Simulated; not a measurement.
Entries from a set of simulations; values are calculated unless marked as measured.

```xyz
7
Lattice="3.265 0.000 0.000 -1.633 2.828 0.000 0.000 0.000 25.080" Properties=species:S:1:pos:R:3 subject="Hf2C(OH)2 MXene monolayer in a perpendicular field" method="plane-wave DFT, PBE-D3(BJ), built-in PAW (and 1 further level or step)" program="unnamed code" settings_of_one_run="cutoff 420 eV, 18×18×1 k-mesh, smearing width 0.02585 eV, 1 layers, stack Hf2C(OH)2 MXene monolayer" cost="4 runs, 2.8 min in all on 2 threads of Intel Xeon 6975P-C (Granite Rapids), shared host (the runs of this entry)" notes="The program’s warnings: xc potential rough in thin density. The main runs have no spin polarisation; a magnetic state could lie lower and would change these results. Spin-orbit coupling is left out, which matters for the bands of elements this heavy. The MXene’s terminations sit over the metal atoms of its far layer; the site over carbon or nitrogen, which some compounds prefer, was not run." gap_without_field="none" work_function_upper_face="2.35 eV" equivalent_conductor_thickness_atoms_held="12.9 Å"
H     0.000    1.885    9.000
O     0.000    1.885    9.975
Hf    1.633    0.943   11.326
C     0.000    0.000   12.540
Hf    0.000    1.885   13.755
O     1.633    0.943   15.105
H     1.633    0.943   16.080
```

[Logs are printed without paths, hosts, clocks, repeated set-up lines and the standing remarks that a program may print on its own settings, such as how far it seeks lower states.]

[Hosts, paths, dates, database ids (printed as entryN), source tags and the programs' standing remarks are cut or masked in the printed files.]

[Maps of the electrostatic potential energy from the program leave out the sawtooth potential of an applied field or a dipole correction, so their vacuum need not be flat; planar profiles and work functions include it.]
